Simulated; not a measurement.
4-layer Ga2S2 (AB) in a perpendicular field. The cell holds 16 atoms: 8 S and 8 Ga. Cell: a = 3.592 Å, b = 3.592 Å, c = 45.709 Å, α = 90.0°, β = 90.0°, γ = 120.0°. Regions: layer 1: Ga2S2, 4 atoms (2 S and 2 Ga); layer 2: Ga2S2, 4 atoms (2 S and 2 Ga); layer 3: Ga2S2, 4 atoms (2 S and 2 Ga); layer 4: Ga2S2, 4 atoms (2 S and 2 Ga). Vacuum lies along c. The calculation used plane-wave DFT, PBE-D3(BJ), built-in PAW (set soft_1); PAW set soft_1 (and 1 further level or step), with cutoff 420 eV, 18×18×1 k-mesh, Fermi-Dirac occupations, smearing width 0.02585 eV, 4 layers, stack 4-layer Ga2S2 (AB), PAW set soft 1 in one of its runs. The gap without field is 1.76 eV and the ionisation energy, upper face is 5.69 eV. The electron affinity, upper face is 3.93 eV and the equivalent conductor thickness, atoms held is 25.3 Å. It took 6 runs, 20 min in all on 4 threads of Intel Xeon Platinum 8488C (Sapphire Rapids), shared host (the runs of this entry). The induced dipole equals that of a perfect conductor 25.28 Å thick, while the outer atoms lie 27.71 Å apart; an out-of-plane ε follows only once a thickness t is chosen, by 1 − 1/ε = 25.28 Å / t. The gap goes from 1.76 eV to 1.03 eV at 0.3 V/Å. The program's warnings: xc potential rough in thin density. Semilocal functionals give gaps that are too small, and excitons are not included. Spin-orbit coupling is left out.

[Hosts, paths, dates, database ids (printed as entryN), source tags and the programs' standing remarks are cut or masked in the printed files.]

[Maps of the electrostatic potential energy from the program leave out the sawtooth potential of an applied field or a dipole correction, so their vacuum need not be flat; planar profiles and work functions include it.]
